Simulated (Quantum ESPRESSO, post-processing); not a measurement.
# BN(110), H on both faces, stepped through the number of layers, part 5 of 10

Wanted: a table for BN(110), H on both faces against the number of layers, and what can be fitted to it.

Quantum ESPRESSO 7.5; plane-wave DFT, PBE, GBRV ultrasoft pseudopotentials.

So far. Step 2 (Relaxing cell and ions of the reference):  The last row is no step: it is a fresh SCF in the final cell with a new plane-wave basis, +0 meV from the row before. Step 4 (Relaxing the ions, 3 layers): The relaxation lowers the energy by 16 meV an atom.

### 7. Self-consistent run, 3 layers: field 0.1 V/Å

The same atoms in a field; the change of the dipole measures the screening.

The input, m0.f1.in:

```
&control
  prefix = 'm0.f1'
  outdir = './out'
  pseudo_dir = './pseudo'
  calculation = 'scf'
  tprnfor = .true.
  tefield = .true.
  dipfield = .true.
/
&system
  ibrav = 0
  nat = 10
  ntyp = 3
  ecutwfc = 40
  ecutrho = 200
  occupations = 'smearing'
  smearing = 'fd'
  degauss = 0.002
  edir = 3
  emaxpos = 0.97
  eopreg = 0.04
  eamp = 0.00194469
  nbnd = 18
/
&electrons
  conv_thr = 1e-09
  mixing_beta = 0.4
  electron_maxstep = 120
  mixing_mode = 'plain'
  startingpot = 'file'
/
ATOMIC_SPECIES
  H   1.0080  h_pbe_v1.4.uspp.F.UPF
  B   10.8100  b_pbe_v1.4.uspp.F.UPF
  N   14.0070  n_pbe_v1.2.uspp.F.UPF
CELL_PARAMETERS angstrom
  3.62362632200000 0.00000000000000 0.00000000000000
  0.00000000000000 2.56232690000000 0.00000000000000
  0.00000000000000 0.00000000000000 20.49063760348631
ATOMIC_POSITIONS crystal
  H   0.823158104200 0.000000000000 0.386327780700
  H   0.409023957000 0.500000000000 0.398259229000
  B   0.000061721300 0.000000000000 0.437203079300
  N   0.244586111800 0.500000000000 0.439316297200
  B   0.504533483400 0.500000000000 0.500000000000
  N   0.750453816200 0.000000000000 0.500000000000
  B   0.000061721300 0.000000000000 0.562796920700
  N   0.244586111800 0.500000000000 0.560683702800
  H   0.409023957000 0.500000000000 0.601740771000
  H   0.823158104200 0.000000000000 0.613672219300
K_POINTS automatic
  6 8 1 0 0 0
```

Launch:

```console
> cp -r out/m0.f0.save out/m0.f1.save
> OMP_NUM_THREADS=1 mpirun -n 4 pw.x -nk 2 -in m0.f1.in > m0.f1.out
```

Log:

```text
[banner, memory and clock lines left out]
Program PWSCF v.7.5 starts
[citation notice left out]

[...]
bravais-lattice index     =            0
     lattice parameter (alat)  =       6.8477  a.u.
     unit-cell volume          =    1283.8965 (a.u.)^3
     number of atoms/cell      =           10
     number of atomic types    =            3
     number of electrons       =        28.00
     number of Kohn-Sham states=           18
     kinetic-energy cutoff     =      40.0000  Ry
     charge density cutoff     =     200.0000  Ry
     scf convergence threshold =      1.0E-09
     mixing beta               =       0.4000
     number of iterations used =            8  plain     mixing
     Exchange-correlation= SLA  PW   PBE  PBE
                           (   1   4   3   4   0   0   0)

[...]
PseudoPot. # 1 for H  read from file:
     ./pseudo/h_pbe_v1.4.uspp.F.UPF
     Pseudo is Ultrasoft, Zval =  1.0
     Generated by new atomic code, or converted to UPF format
     Using radial grid of  615 points,  2 beta functions with:
                l(1) =   0
                l(2) =   0
     Q(r) pseudized with  8 coefficients,  rinner =    0.700

     PseudoPot. # 2 for B  read from file:
     ./pseudo/b_pbe_v1.4.uspp.F.UPF
     Pseudo is Ultrasoft + core correction, Zval =  3.0
     Generated by new atomic code, or converted to UPF format
     Using radial grid of  781 points,  4 beta functions with:
                l(1) =   0
                l(2) =   0
                l(3) =   1
                l(4) =   1
     Q(r) pseudized with  8 coefficients,  rinner =    1.100   1.100   1.100

     PseudoPot. # 3 for N  read from file:
     ./pseudo/n_pbe_v1.2.uspp.F.UPF
     Pseudo is Ultrasoft + core correction, Zval =  5.0
     Generated by new atomic code, or converted to UPF format
     Using radial grid of  729 points,  4 beta functions with:
                l(1) =   0
                l(2) =   0
                l(3) =   1
                l(4) =   1
     Q(r) pseudized with  8 coefficients,  rinner =    0.900   0.900   0.900

     atomic species   valence    mass     pseudopotential
     H                 1.00     1.00800     H ( 1.00)
     B                 3.00    10.81000     B ( 1.00)
     N                 5.00    14.00700     N ( 1.00)

     No symmetry found

[...]
number of k points=    26  Fermi-Dirac smearing, width (Ry)=  0.0020
[...]
Dense  grid:    61301 G-vectors     FFT dimensions: (  32,  24, 180)

     Smooth grid:    43855 G-vectors     FFT dimensions: (  27,  20, 160)

     The initial density is read from file :
     ./out/m0.f1.save/charge-density

     negative rho (up, down):  4.639E-04 0.000E+00

     Adding external electric field

     Computed dipole along edir(3) :
        Dipole               -0.0000 Ry au,         -0.0000 Debye
        Dipole field         -0.0000 Ry au,

        E field amplitude [Ha a.u.]:  1.9447E-03
        Potential amp.        0.1446 Ry
        Total length         37.1728 bohr

     Starting wfcs are   28 randomized atomic wfcs

     per-process dynamical memory:    32.2 Mb

     Self-consistent Calculation

     iteration #  1     ecut=    40.00 Ry     beta= 0.40
     Davidson diagonalization with overlap
     c_bands:  1 eigenvalues not converged
     c_bands:  1 eigenvalues not converged
     c_bands:  1 eigenvalues not converged
     c_bands:  1 eigenvalues not converged
     c_bands:  1 eigenvalues not converged
     c_bands:  1 eigenvalues not converged
     c_bands:  1 eigenvalues not converged
     ethr =  1.00E-05,  avg # of iterations = 19.1

     negative rho (up, down):  4.636E-04 0.000E+00

     Adding external electric field

     Computed dipole along edir(3) :
        Dipole                0.0676 Ry au,          0.1718 Debye
        Dipole field          0.0007 Ry au,

        E field amplitude [Ha a.u.]:  1.9447E-03
        Potential amp.        0.0954 Ry
        Total length         37.1728 bohr

     total energy              =     -84.76824820 Ry
     estimated scf accuracy    <       0.00102486 Ry

     iteration #  2     ecut=    40.00 Ry     beta= 0.40
[...]
negative rho (up, down):  4.636E-04 0.000E+00

[...]
Dipole                0.0450 Ry au,          0.1143 Debye
[...]
E field amplitude [Ha a.u.]:  1.9447E-03
[...]
total energy              =     -84.76859470 Ry
     estimated scf accuracy    <       0.00035245 Ry

     iteration #  3     ecut=    40.00 Ry     beta= 0.40
[...]
c_bands:  1 eigenvalues not converged
     c_bands:  1 eigenvalues not converged
[...]
negative rho (up, down):  4.636E-04 0.000E+00

[...]
Dipole                0.0434 Ry au,          0.1102 Debye
[...]
E field amplitude [Ha a.u.]:  1.9447E-03
[...]
total energy              =     -84.76864872 Ry
     estimated scf accuracy    <       0.00000465 Ry

     iteration #  4     ecut=    40.00 Ry     beta= 0.40
[...]
negative rho (up, down):  4.636E-04 0.000E+00

[...]
Dipole                0.0452 Ry au,          0.1149 Debye
[...]
E field amplitude [Ha a.u.]:  1.9447E-03
[...]
total energy              =     -84.76865160 Ry
     estimated scf accuracy    <       0.00000239 Ry

     iteration #  5     ecut=    40.00 Ry     beta= 0.40
[...]
negative rho (up, down):  4.636E-04 0.000E+00

[...]
Dipole                0.0457 Ry au,          0.1162 Debye
[...]
E field amplitude [Ha a.u.]:  1.9447E-03
[...]
total energy              =     -84.76865201 Ry
     estimated scf accuracy    <       0.00000004 Ry

     iteration #  6     ecut=    40.00 Ry     beta= 0.40
[...]
negative rho (up, down):  4.636E-04 0.000E+00

[...]
Dipole                0.0454 Ry au,          0.1155 Debye
[...]
E field amplitude [Ha a.u.]:  1.9447E-03
[...]
total energy              =     -84.76865202 Ry
     estimated scf accuracy    <       0.00000006 Ry

     iteration #  7     ecut=    40.00 Ry     beta= 0.40
[...]
negative rho (up, down):  4.636E-04 0.000E+00

[...]
Dipole                0.0456 Ry au,          0.1158 Debye
[...]
E field amplitude [Ha a.u.]:  1.9447E-03
[...]
total energy              =     -84.76865203 Ry
     estimated scf accuracy    <       0.00000001 Ry

     iteration #  8     ecut=    40.00 Ry     beta= 0.40
[...]
negative rho (up, down):  4.636E-04 0.000E+00

[...]
Dipole                0.0456 Ry au,          0.1160 Debye
[...]
E field amplitude [Ha a.u.]:  1.9447E-03
[...]
End of self-consistent calculation

          k = 0.0000 0.0000 0.0000 (  5461 PWs)   bands (ev):

   -21.1074 -19.0165 -16.8141 -10.3557  -9.9561  -8.9609  -7.9875  -7.2763
    -5.9081  -5.3874  -4.0490  -3.3996  -2.3971  -2.3312   2.0546   2.6072
     3.0242   4.2360

          k = 0.0000 0.1768 0.0000 (  5439 PWs)   bands (ev):

   -20.8707 -18.8261 -16.7078 -10.1727  -9.7761  -8.8488  -7.8048  -7.1822
    -6.8964  -5.4206  -4.9231  -3.6413  -3.1904  -2.4484   2.3920   2.9353
     3.3776   4.5733

[...]
the Fermi energy is     0.3872 ev

!    total energy              =     -84.76865203 Ry
     estimated scf accuracy    <          2.1E-10 Ry
     smearing contrib. (-TS)   =       0.00000000 Ry
     internal energy E=F+TS    =     -84.76865203 Ry

     The total energy is F=E-TS. E is the sum of the following terms:
     one-electron contribution =   -1151.41521745 Ry
     hartree contribution      =     582.76621483 Ry
     xc contribution           =     -28.46101926 Ry
     ewald contribution        =     512.34152692 Ry
     electric field correction =      -0.00015709 Ry

     convergence has been achieved in   8 iterations

     negative rho (up, down):  4.636E-04 0.000E+00

     Forces acting on atoms (cartesian axes, Ry/au):

     atom    1 type  1   force =    -0.00037508   -0.00000001   -0.00127759
     atom    2 type  1   force =    -0.00006308   -0.00000000   -0.00010749
     atom    3 type  2   force =    -0.00022838    0.00000001    0.00164121
     atom    4 type  3   force =     0.00013755    0.00000001   -0.00040698
     atom    5 type  2   force =     0.00027217   -0.00000000    0.00147057
     atom    6 type  3   force =     0.00001681   -0.00000002   -0.00170894
     atom    7 type  2   force =    -0.00042890   -0.00000004    0.00128252
     atom    8 type  3   force =     0.00086188    0.00000005   -0.00144919
     atom    9 type  1   force =    -0.00023064   -0.00000000    0.00069378
     atom   10 type  1   force =     0.00003766   -0.00000001   -0.00013787

     Total force =     0.003886     Total SCF correction =     0.000050

[...]
```

Run time: 9.6 s. Hardware: 4 MPI ranks of Arm Neoverse V2, shared host; peak memory 0.31 GiB.

Read from the output:

- free energy: -1153.3363 eV
- Fermi energy: 0.3872 eV
- dipole along the normal: 0.02415 e·Å
- valence top, on the run's zero: -2.331 eV
- conduction bottom, on the run's zero: 2.055 eV
- gap by band count: 4.386 eV

### 8. Potential by pp.x, 3 layers

The input, m0.f1.pot.in:

```
&inputpp
  prefix = 'm0.f1'
  outdir = './out'
  filplot = 'm0.f1.pot.dat'
  plot_num = 11
/
```

Launch:

```console
> OMP_NUM_THREADS=1 mpirun -n 4 pp.x -in m0.f1.pot.in > m0.f1.pot.out
```

Log:

```text
[banner, memory and clock lines left out]
Program POST-PROC v.7.5 starts
[citation notice left out]

[...]
./out/m0.f1.save/

[...]
negative rho (up, down):  4.636E-04 0.000E+00

     Adding external electric field

     Computed dipole along edir(3) :
        Dipole                0.0456 Ry au,          0.1160 Debye
        Dipole field          0.0004 Ry au,

        E field amplitude [Ha a.u.]:  1.9447E-03
        Potential amp.        0.1114 Ry
        Total length         37.1728 bohr

     Calling punch_plot, plot_num =  11

     Adding external electric field

     Computed dipole along edir(3) :
        Dipole                0.0456 Ry au,          0.1160 Debye
        Dipole field          0.0004 Ry au,

        E field amplitude [Ha a.u.]:  1.9447E-03
        Potential amp.        0.1114 Ry
        Total length         37.1728 bohr

     Writing data to file  m0.f1.pot.dat
     Message from routine chdens:
     namelist plot not found or invalid, exiting
```

It took 0.73 s on 4 MPI ranks; peak memory 0.1 GiB; 2.6 s of CPU time.

This step gave:

* slope of the potential above: 0.1000 eV/Å
* upper vacuum line continued to the top atoms, over the valence top: 5.757 eV
* slope of the potential below: 0.09999 eV/Å
* lower vacuum line continued to the bottom atoms, over the valence top: 5.762 eV

Electrostatic potential energy of an electron, with the sawtooth; zero at the highest filled level of the SCF mesh. Potential energy, planar mean against z:

z (Å), potential energy, planar mean (eV) and a bar from the least value:
```
      0.0        5.4 ############################
      0.5        5.0 ############################
      1.0        5.1 ############################
      1.5        5.1 ############################
      2.0        5.2 ############################
      2.5        5.2 ############################
      3.0        5.3 ############################
      3.5        5.3 ############################
      4.0        5.4 ############################
      4.5        5.4 ############################
      5.0        5.5 #############################
      5.5        5.5 #############################
      6.0        5.6 #############################
      6.5        5.5 #############################
      7.0        5.3 ############################
      7.5        4.1 ##########################
      8.0        0.5 #####################
      8.5       -3.4 ###############
      9.0      -13.8 
      9.5       -4.0 ##############
     10.0      -10.4 #####
     10.5      -10.2 #####
     11.0       -4.1 ##############
     11.5      -13.8 
     12.0       -3.2 ################
     12.5        0.7 #####################
     13.0        4.2 ###########################
     13.5        5.5 #############################
     14.0        5.8 #############################
     14.5        5.9 #############################
     15.0        6.0 #############################
     15.5        6.0 #############################
     16.0        6.1 #############################
     16.5        6.1 ##############################
     17.0        6.2 ##############################
     17.5        6.2 ##############################
     18.0        6.3 ##############################
     18.5        6.3 ##############################
     19.0        6.4 ##############################
     19.5        6.4 ##############################
     20.0        6.3 ##############################
```

The slope in the vacuum is 0.100 eV/Å for an applied 0.10 V/Å, as it should be.

### 9. Response between 0 and 0.1 V/A, ions held, 3 layers

The polarisability follows from the two dipoles.

Read from the output:

* change of slope in the vacuum: 0.10000 eV/Å
* polarisability a cell: 3.478 Å³
* sheet polarisability 4πα/A: 4.707 Å

Change of the potential energy, second field less first against z:

z (Å), change of the potential energy, second field less first (eV) and a bar from the least value:
```
      0.0     -0.394 #######
      0.5     -0.738 
      1.0     -0.688 #
      1.5     -0.638 ##
      2.0     -0.588 ###
      2.5     -0.538 ####
      3.0     -0.488 #####
      3.5     -0.438 ######
      4.0     -0.388 #######
      4.5     -0.338 ########
      5.0     -0.288 #########
      5.5     -0.239 ##########
      6.0     -0.190 ############
      6.5     -0.142 #############
      7.0     -0.098 #############
      7.5     -0.064 ##############
      8.0     -0.045 ###############
      8.5     -0.037 ###############
      9.0     -0.025 ###############
      9.5     -0.015 ###############
     10.0     -0.006 ###############
     10.5      0.006 ################
     11.0      0.015 ################
     11.5      0.026 ################
     12.0      0.037 ################
     12.5      0.046 ################
     13.0      0.065 #################
     13.5      0.100 ##################
     14.0      0.144 ###################
     14.5      0.192 ####################
     15.0      0.241 #####################
     15.5      0.291 ######################
     16.0      0.341 #######################
     16.5      0.391 ########################
     17.0      0.441 #########################
     17.5      0.491 ##########################
     18.0      0.541 ###########################
     18.5      0.591 ############################
     19.0      0.641 #############################
     19.5      0.691 ##############################
     20.0      0.502 ##########################
```

(Continued in part 6 of 10.)

[Logs are printed without paths, hosts, clocks, repeated set-up lines and the standing remarks that a program may print on its own settings, such as how far it seeks lower states.]

[Hosts, paths, dates, database ids (printed as entryN), source tags and the programs' standing remarks are cut or masked in the printed files.]

[Maps of the electrostatic potential energy from the unnamed code leave out the sawtooth potential of an applied field or a dipole correction, so their vacuum need not be flat; planar profiles and work functions include it.]
